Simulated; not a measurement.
# MgIF: complex band structure

A new crystal, MgIF: structure, gap and complex bands. It is built by putting I for part of the F in the MgF2 structure of space group Pnnm, with the volume rescaled by atomic radii. The parent structure comes from the Materials Project.

Main program and level: unnamed code; PBEsol DFT, plane waves, PAW files, in the first sound run; inputs show where later runs differ.

Most raw output is cut from this account.

The structure was built from a prototype and need not be the compound's stable phase.

## Step 1: The starting structure

The structure is monoclinic, space group P2/m (No. 10). The conventional cell has a = 5.428 Å, b = 3.614 Å, c = 5.534 Å, α = 90.00°, β = 90.00°, γ = 90.00°. Nearest to Mg lie 2 F at 2.36 Å and 4 I at 2.37 Å. Mg has 2 I at 2.36 Å and 4 F at 2.37 Å nearest. Nearest to F lie 3 Mg at 2.36 to 2.37 Å. Nearest to I lie 3 Mg at 2.36 to 2.37 Å and 1 I at 3.06 Å. It derives from MgF2. I for part of the F in the MgF2 structure of space group Pnnm. Farther neighbours and most contacts between anions are not listed.

## Step 2: Relaxing the new crystal

The substituted atoms don't fit the parent's cell, so cell and atoms relax together. A small smearing keeps the run stable in case the gap closes on the way.

input.yaml

```yaml
crystal:
  lattice:
    - [5.4276032438, 0.0, 0.0]
    - [0.0, 5.5339329479, 0.0]
    - [0.0, 0.0, 3.6141323626]
  atoms:
    - { symbol: Mg, position: [0.5, 0.5, 0.5] }
    - { symbol: Mg, position: [0.0, 0.0, 0.0] }
    - { symbol: F, position: [0.785832, 0.179816, 0.5] }
    - { symbol: F, position: [0.214168, 0.820184, 0.5] }
    - { symbol: I, position: [0.285832, 0.320184, 0.0] }
    - { symbol: I, position: [0.714168, 0.679816, 0.0] }
kpoints:
  mp_grid: { grid: [4, 4, 6] }
scf:
  occupations: { method: gaussian, width: 0.03 }
hamiltonian:
  xc: pbesol
output:
  forces: true
  stress: true
relax:
  f_tol: 0.02
  max_steps: 60
  cell: {}
```

Started as:

```sh
dft run input.yaml --threads 2 --pin off --max-ram 4096MiB --backend cpu --events-out ev --progress --plain --runs-dir out
```

Elapsed: 78 s, on 2 threads of Arm Neoverse V2, shared host; peak memory 0.49 GiB.

Step by step:

```tsv
step	energy less that of the first step (eV)	largest force component (eV/Å)	pressure (GPa)	volume (Å³)
1	0.0000	2.1909	24.20	108.55
2	-1.9627	0.4242	13.42	114.91
3	-3.1245	0.2842	6.71	119.48
4	-3.8806	0.1897	3.76	118.88
5	-4.1811	0.1377	0.08	121.43
6	-4.2212	0.0535	0.17	119.73
7	-4.2234	0.0050	-0.04	120.10
8	-4.2236	0.0044	0.01	120.03
9*	-4.5213	0.0058	2.78	120.03
10	-4.6362	0.1124	0.53	124.15
11	-4.6478	0.0890	-0.33	127.19
12	-4.6553	0.0033	0.00	125.97
13	-4.6557	0.0036	0.00	125.94
14*	-4.6768	0.0041	0.13	125.94
15	-4.6775	0.0021	0.02	126.37
16	-4.6774	0.0004	0.00	126.46
17*	-4.6783	0.0003	0.01	126.46
```

Relaxation steps marked * repeat the geometry before them on a plane-wave basis chosen anew for their cell, so energy and pressure can jump there.

Forces are held to the 4 operations that the run works with; a distortion that breaks them can't arise in this run.

```tsv
cell as run	before	after	change
a (Å)	5.428	6.109	+12.5 %
b (Å)	5.534	6.116	+10.5 %
c (Å)	3.614	3.645	+0.9 %
γ (°)	90.00	68.22	-24.2 %
volume (Å³/atom)	18.09	21.08	+16.5 %
```

The atoms that moved most (Å, as changes of fractional coordinates times the final cell):

```tsv
atom	dx	dy	dz	length
F4	-0.185	-0.062	0.000	0.195
F3	0.185	0.062	0.000	0.195
I6	-0.037	0.130	0.000	0.135
I5	0.037	-0.130	0.000	0.135
```

The relaxed structure:

```cif
data_structure
_symmetry_space_group_name_H-M 'P 1'
_symmetry_Int_Tables_number 1
_cell_length_a 6.1086
_cell_length_b 6.1158
_cell_length_c 3.6454
_cell_angle_alpha 90.000
_cell_angle_beta 90.000
_cell_angle_gamma 68.216
_cell_volume 126.46
loop_
_atom_site_label
_atom_site_type_symbol
_atom_site_fract_x
_atom_site_fract_y
_atom_site_fract_z
_atom_site_occupancy
Mg1 Mg 0.50000 0.50000 0.50000 1
Mg2 Mg 0.00000 0.00000 0.00000 1
F3 F 0.81577 0.18442 0.50000 1
F4 F 0.18423 0.81558 0.50000 1
I5 I 0.29659 0.29642 0.00000 1
I6 I 0.70341 0.70358 0.00000 1
```

This step gave:

| Property | Result |
| --- | --- |
| free energy | -20295.8430 eV |
| Fermi energy | 7.576 eV |
| pressure | 0.005812 GPa |

The largest force component on a free atom ends at 3.2e-4 eV/Å.

## Step 3: The bulk crystal and its band edges

The energy window and the wavevectors of the next steps follow from the band edges, so these are searched first, off the mesh as well.

input.yaml

```yaml
crystal:
  lattice:
    - [6.0005637513, 1.1437723786, 0.0]
    - [1.1661795025, 6.0035738639, 0.0]
    - [0.0, 0.0, 3.6454249344]
  atoms:
    - { symbol: Mg, position: [0.5, 0.5, 0.5] }
    - { symbol: Mg, position: [0.0, 0.0, 0.0] }
    - { symbol: F, position: [0.815769161, 0.184417167, 0.5] }
    - { symbol: F, position: [0.184230839, 0.815582833, 0.5] }
    - { symbol: I, position: [0.2965892538, 0.2964173536, 0.0] }
    - { symbol: I, position: [0.7034107462, 0.7035826464, 0.0] }
kpoints:
  mp_grid: { grid: [4, 4, 6] }
  band_path: { path: [VBM, CBM], npoints: 30 }
scf:
  occupations: { method: fixed }
hamiltonian:
  xc: pbesol
output:
  eigenvalues: true
  write_potential: true
  write_density: true
  volumetric_format: npy
```

Elapsed: 32 s, on 2 threads; peak memory 0.45 GiB; 63 s of CPU time.

Numbers from this step:

- free energy: -20295.8431 eV
- Fermi energy: 7.071 eV
- gap on the k-mesh: 1.011 eV
- gap on path: 1.011 eV, by band count; negative where bands overlap
- direct gap on path: 1.446 eV
- edge places on path: 0, 1.062 1/A along the path

Electronic bands along the path, in eV, zero at the Fermi level (highest filled level under fixed occupations); v1 is the highest filled band, c1 the lowest empty one:

```tsv
point	v4	v3	v2	v1	c1	c2	c3	c4
VBM	-3.44	-3.19	-2.48	0.00	2.64	3.42	3.95	5.24
halfway	-3.13	-2.89	-2.50	-0.42	3.09	4.22	4.69	4.88
CBM	-2.79	-1.04	-0.85	-0.43	1.01	3.58	4.64	5.90
```

The searched edges give 1.01 eV, as on the mesh.

## Step 4: Decaying states in the gap, plane (001), k-mesh 6×4×4

This step: PBEsol DFT, plane waves, PAW files; complex bands by layer matching along the plane's normal.

The same crystal is laid in a cell whose first two vectors span the (001) plane (indices of the standard conventional cell, whose axes can be ordered otherwise than in the bulk input). At fixed energy and wavevector in the plane the solver finds all kz, real and complex. A few wavevectors are listed, (0, 0), (-0.5, -0.5) and (0.5, 0) in units of the plane's reciprocal vectors; the slowest state needn't be among them.

input.yaml

```yaml
crystal:
  lattice:
    - [3.645424934, 0.0, 0.0]
    - [0.0, 6.108598905, 0.0]
    - [0.0, 2.269662262, 5.679041027]
  atoms:
    - { symbol: Mg, position: [0.5, 0.5, 0.5] }
    - { symbol: Mg, position: [0.0, 0.0, 0.0] }
    - { symbol: F, position: [0.5, 0.815769161, 0.184417167] }
    - { symbol: F, position: [0.5, 0.184230839, 0.815582833] }
    - { symbol: I, position: [0.0, 0.2965892538, 0.2964173536] }
    - { symbol: I, position: [0.0, 0.7034107462, 0.7035826464] }
kpoints:
  mp_grid: { grid: [6, 4, 4] }
scf:
  occupations: { method: fixed }
hamiltonian:
  xc: pbesol
output:
  eigenvalues: true
  transmission:
    leads: [[0, 0]]
    kpoints: [[0.0, 0.0], [-0.5, -0.5], [0.5, 0.0]]
    e_range: [-1.0, 2.01]
    de: 0.05
```

Run time: 51 s. Hardware: 2 threads; peak memory 0.56 GiB; 76 s of CPU time.

This step gave:

| Quantity | Value |
| --- | --- |
| level to which the leads are filled | 0.5057 eV from the Fermi level |
| decay constant at the filling level, zone centre | 0.1649 Å⁻¹ |
| decay constant at the filling level, slowest listed point | 0.1649 Å⁻¹ |

K parallel (0, 0); values up to 1.5 1/Å, a degenerate pair printed once or twice; energies at which all values exceed this have no row. Table of Im kz of the slowest decaying states by energy, zero at the highest filled level on the SCF mesh:

```tsv
energy (eV)	decay 1 (Å⁻¹)	decay 2 (Å⁻¹)	decay 3 (Å⁻¹)	decay 4 (Å⁻¹)
-1.000	0.341	1.08	1.22	1.35
-0.800	0.0750	0.0898	0.343	1.07
-0.600	0.148	0.347	1.06	1.23
-0.400	0.149	0.177	0.349	1.05
-0.200	0.190	0.351	0.357	1.03
0.000	0.193	0.350	0.455	1.02
0.200	0.187	0.348	0.520	1.00
0.400	0.175	0.344	0.566	0.985
0.600	0.153	0.339	0.602	0.967
0.800	0.116	0.331	0.630	0.949
1.000	0.0283	0.322	0.653	0.929
1.200	0.310	0.671	0.909	1.20
1.400	0.297	0.686	0.888	1.19
1.600	0.283	0.698	0.866	1.19
1.800	0.269	0.707	0.843	1.18
2.000	0.256	0.715	0.818	1.17
```

K parallel (0, 0). Table of Re kz of states that move upwards by energy, zero at the highest filled level on the SCF mesh:

```tsv
energy (eV)	channel 1 (Å⁻¹)	channel 2 (Å⁻¹)
-1.00	-0.140	0.220
-0.90	-0.0759	0.428
-0.80	-	-
-0.70	-0.530	-
-0.60	-0.362	-
-0.50	-0.213	-
-0.40	-	-
-0.30	-	-
-0.15	-	-
-0.05	-	-
0.00	-	-
0.05	-	-
0.15	-	-
0.25	-	-
0.35	-	-
0.45	-	-
0.55	-	-
0.65	-	-
0.75	-	-
0.85	-	-
0.95	-	-
1.05	0.0535	-
1.15	0.104	-
1.30	0.158	-
1.40	0.189	-
1.50	0.219	-
1.60	0.250	-
1.70	0.281	-
1.80	0.312	-
1.90	0.344	-
2.00	0.378	-
```

K parallel (-0.5, -0.5); values up to 1.5 1/Å, a degenerate pair printed once or twice; energies at which all values exceed this have no row. The Im kz of the slowest decaying states by energy, zero at the highest filled level on the SCF mesh:

```tsv
energy (eV)	decay 1 (Å⁻¹)	decay 2 (Å⁻¹)	decay 3 (Å⁻¹)	decay 4 (Å⁻¹)
-1.000	0.413	0.549	1.01	1.15
-0.800	0.420	0.546	1.01	1.15
-0.600	0.425	0.542	1.01	1.14
-0.400	0.428	0.537	1.02	1.14
-0.200	0.429	0.530	1.02	1.14
0.000	0.00207	0.427	0.522	1.02
0.200	0.166	0.422	0.513	1.02
0.400	0.236	0.414	0.502	1.02
0.600	0.296	0.398	0.489	1.02
0.800	0.364	0.475	1.03	1.11
1.000	0.377	0.459	1.04	1.11
1.200	0.388	0.442	1.07	1.10
1.400	0.397	0.421	1.03	1.09
1.600	0.398	0.404	0.989	1.09
1.800	0.371	0.409	0.965	1.06
2.000	0.340	0.412	0.949	0.967
```

K parallel (0.5, 0); values up to 1.5 1/Å, a degenerate pair printed once or twice; energies at which all values exceed this have no row. Table of Im kz of the slowest decaying states by energy, zero at the highest filled level on the SCF mesh:

```tsv
energy (eV)	decay 1 (Å⁻¹)	decay 2 (Å⁻¹)	decay 3 (Å⁻¹)	decay 4 (Å⁻¹)
-1.000	0.499	0.591	0.747	0.817
-0.800	0.516	0.591	0.766	0.819
-0.600	0.532	0.591	0.786	0.821
-0.400	0.546	0.590	0.807	0.822
-0.200	0.112	0.560	0.587	0.821
0.000	0.208	0.573	0.583	0.819
0.200	0.269	0.579	0.586	0.816
0.400	0.318	0.573	0.601	0.810
0.600	0.358	0.567	0.618	0.802
0.800	0.394	0.559	0.644	0.792
1.000	0.426	0.550	0.699	0.778
1.200	0.454	0.541	0.729	0.763
1.400	0.477	0.530	0.683	0.745
1.600	0.490	0.518	0.636	0.726
1.800	0.490	0.506	0.594	0.705
2.000	0.478	0.493	0.557	0.683
```

At the listed wavevectors the last open channel is at -0.05 eV and the next at +1.05 eV on the grid. At +0.50 eV, the grid energy nearest the filling level (the middle of the gap on the SCF mesh), the slowest state at the listed wavevectors decays with κ = 0.165 Å⁻¹, its amplitude falling by e over 6.1 Å. Through 1 nm of this crystal that state's transmission falls by exp(−2 × 0.165 Å⁻¹ × 10 Å) = 0.037.

## Step 5: Decay over the two-dimensional zone

The listed points could miss the slowest state, so one energy near mid-gap is solved on a mesh of 8×6.

Changes to input.yaml since step 4:

```diff
@@ -20,6 +20,2 @@
   eigenvalues: true
-  transmission:
-    leads: [[0, 0]]
-    kpoints: [[0.0, 0.0], [-0.5, -0.5], [0.5, 0.0]]
-    e_range: [-1.0, 2.01]
-    de: 0.05
+  transmission: { leads: [[0, 0]], kmesh: [8, 6], e_range: [0.51, 0.52], de: 0.05 }
```

It took 27 s on 2 threads; peak memory 0.61 GiB.

Numbers from this step:

- least decay constant on the mesh: 0.1638 Å⁻¹

Slowest decay constant (1/Å; 0 where a channel is open) over k1 and k2. At 0.5100 eV from the Fermi level.

Values, 6 rows by 8 columns:
```
0.276 0.295 0.326 0.333 0.336 0.333 0.326 0.295
0.315 0.330 0.346 0.286 0.253 0.286 0.346 0.330
0.341 0.346 0.294 0.210 0.164 0.210 0.294 0.346
0.315 0.330 0.346 0.286 0.253 0.286 0.346 0.330
0.276 0.295 0.326 0.333 0.336 0.333 0.326 0.295
0.269 0.279 0.298 0.314 0.321 0.314 0.298 0.279
```
Columns: k1 (b1) from -0.5 to 0.375; rows upwards: k2 (b2) from -0.5 to 0.333.

The least value on the mesh is 0.164 Å⁻¹ at +0.51 eV. At that energy the listed points give about 0.164 Å⁻¹ by interpolation, so the mesh holds no clearly slower state.

## Step 6: Decaying states in the gap, plane (100), k-mesh 4×6×4

The same for the (100) plane, at (0, 0), (-0.5, -0.5) and (0.5, 0), to see how the decay depends on direction.

input.yaml

```yaml
crystal:
  lattice:
    - [6.115788892, 0.0, 0.0]
    - [0.0, 3.645424934, 0.0]
    - [2.266993949, 0.0, 5.6723645]
  atoms:
    - { symbol: Mg, position: [0.5, 0.5, 0.5] }
    - { symbol: Mg, position: [0.0, 0.0, 0.0] }
    - { symbol: F, position: [0.184417167, 0.5, 0.815769161] }
    - { symbol: F, position: [0.815582833, 0.5, 0.184230839] }
    - { symbol: I, position: [0.2964173536, 0.0, 0.2965892538] }
    - { symbol: I, position: [0.7035826464, 0.0, 0.7034107462] }
kpoints:
  mp_grid: { grid: [4, 6, 4] }
scf:
  occupations: { method: fixed }
hamiltonian:
  xc: pbesol
output:
  eigenvalues: true
  transmission:
    leads: [[0, 0]]
    kpoints: [[0.0, 0.0], [-0.5, -0.5], [0.5, 0.0]]
    e_range: [-1.0, 2.01]
    de: 0.05
```

It took 51 s on 2 threads; peak memory 0.58 GiB.

This step gave:

```yaml
decay_constant_at_the_filling_level_zone_centre: 0.1648 Å⁻¹
decay_constant_at_the_filling_level_slowest_listed_point: 0.1648 Å⁻¹
```

K parallel (0, 0); values up to 1.5 1/Å, a degenerate pair printed once or twice; energies at which all values exceed this have no row. Table of Im kz of the slowest decaying states by energy, zero at the highest filled level on the SCF mesh:

```tsv
energy (eV)	decay 1 (Å⁻¹)	decay 2 (Å⁻¹)	decay 3 (Å⁻¹)	decay 4 (Å⁻¹)
-1.00	0.340	1.09	1.22	1.35
-0.90	0.341	1.08	1.23	1.35
-0.75	0.0846	0.102	0.344	1.07
-0.65	0.136	0.345	1.07	1.23
-0.50	0.165	0.348	1.06	1.23
-0.40	0.149	0.177	0.349	1.05
-0.30	0.185	0.281	0.350	1.04
-0.15	0.191	0.351	0.387	1.03
-0.05	0.193	0.350	0.435	1.02
0.00	0.193	0.350	0.455	1.02
0.10	0.191	0.349	0.490	1.01
0.20	0.187	0.348	0.520	1.00
0.30	0.182	0.346	0.545	0.994
0.45	0.170	0.343	0.576	0.981
0.55	0.159	0.340	0.594	0.972
0.70	0.137	0.335	0.617	0.958
0.80	0.116	0.331	0.631	0.949
0.90	0.0866	0.327	0.642	0.939
1.05	0.319	0.658	0.925	1.21
1.15	0.313	0.667	0.915	1.20
1.30	0.304	0.679	0.899	1.20
1.40	0.297	0.686	0.888	1.19
1.50	0.290	0.692	0.877	1.19
1.65	0.279	0.701	0.860	1.18
1.75	0.272	0.705	0.849	1.18
1.90	0.262	0.712	0.831	1.17
2.00	0.256	0.715	0.819	1.16
```

K parallel (0, 0). The Re kz of states that move upwards by energy, zero at the highest filled level on the SCF mesh:

```tsv
energy (eV)	channel 1 (Å⁻¹)	channel 2 (Å⁻¹)
-1.00	-0.141	0.220
-0.85	-	-
-0.70	-0.530	-
-0.55	-0.292	-
-0.45	-0.100	-
-0.30	-	-
-0.15	-	-
0.00	-	-
0.15	-	-
0.30	-	-
0.45	-	-
0.55	-	-
0.70	-	-
0.85	-	-
1.00	-	-
1.15	0.104	-
1.30	0.158	-
1.45	0.204	-
1.55	0.234	-
1.70	0.280	-
1.85	0.328	-
2.00	0.377	-
```

K parallel (-0.5, -0.5); values up to 1.5 1/Å, a degenerate pair printed once or twice; energies at which all values exceed this have no row. Table of Im kz of the slowest decaying states by energy, zero at the highest filled level on the SCF mesh:

```tsv
energy (eV)	decay 1 (Å⁻¹)	decay 2 (Å⁻¹)	decay 3 (Å⁻¹)	decay 4 (Å⁻¹)
-1.00	0.414	0.549	1.01	1.15
-0.85	0.419	0.547	1.01	1.14
-0.70	0.424	0.544	1.01	1.14
-0.55	0.427	0.541	1.01	1.14
-0.40	0.429	0.537	1.01	1.14
-0.25	0.430	0.532	1.01	1.14
-0.10	0.429	0.526	1.01	1.13
0.00	0.00207	0.428	0.522	1.01
0.05	0.0832	0.427	0.520	1.01
0.20	0.166	0.424	0.513	1.02
0.35	0.220	0.418	0.505	1.02
0.50	0.266	0.410	0.496	1.02
0.65	0.311	0.394	0.486	1.02
0.80	0.365	0.475	1.03	1.11
0.95	0.375	0.464	1.04	1.11
1.10	0.384	0.451	1.05	1.10
1.25	0.392	0.437	1.07	1.10
1.40	0.398	0.421	1.04	1.09
1.55	0.404	0.404	0.998	1.09
1.70	0.385	0.408	0.976	1.08
1.85	0.364	0.412	0.960	1.02
2.00	0.340	0.415	0.948	0.958
```

K parallel (0.5, 0); values up to 1.5 1/Å, a degenerate pair printed once or twice; energies at which all values exceed this have no row. Table of Im kz of the slowest decaying states by energy, zero at the highest filled level on the SCF mesh:

```tsv
energy (eV)	decay 1 (Å⁻¹)	decay 2 (Å⁻¹)	decay 3 (Å⁻¹)	decay 4 (Å⁻¹)
-1.00	0.200	0.573	0.805	0.855
-0.85	0.0584	0.573	0.772	0.864
-0.70	0.572	0.714	0.872	1.23
-0.55	0.544	0.570	0.879	1.23
-0.40	0.114	0.567	0.649	0.885
-0.25	0.173	0.563	0.71	0.888
-0.10	0.214	0.559	0.753	0.890
0.00	0.237	0.555	0.777	0.890
0.05	0.247	0.554	0.787	0.889
0.20	0.275	0.547	0.815	0.884
0.35	0.299	0.540	0.838	0.876
0.50	0.321	0.532	0.857	0.863
0.65	0.341	0.523	0.844	0.875
0.80	0.360	0.513	0.820	0.890
0.95	0.380	0.502	0.790	0.903
1.10	0.401	0.489	0.753	0.915
1.25	0.427	0.475	0.708	0.925
1.40	0.458	0.463	0.649	0.935
1.55	0.440	0.543	0.943	1.10
1.70	0.418	0.530	0.951	1.09
1.85	0.390	0.516	0.957	1.07
2.00	0.355	0.503	0.963	1.04
```

At the listed wavevectors the last open channel is at -0.05 eV and the next at +1.05 eV on the grid. At +0.50 eV, the grid energy nearest the filling level (the middle of the gap on the SCF mesh), the slowest state at the listed wavevectors decays with κ = 0.165 Å⁻¹, its amplitude falling by e over 6.1 Å; the first such run, plane (001), gave 0.165 Å⁻¹.

(Continued in part 2 of 2.)

[Logs are printed without paths, hosts, clocks, repeated set-up lines and the standing remarks that a program may print on its own settings, such as how far it seeks lower states.]

[Hosts, paths, dates, database ids (printed as entryN), source tags and the programs' standing remarks are cut or masked in the printed files.]

[New means built here by substitution; the compound itself may be known and measured.]
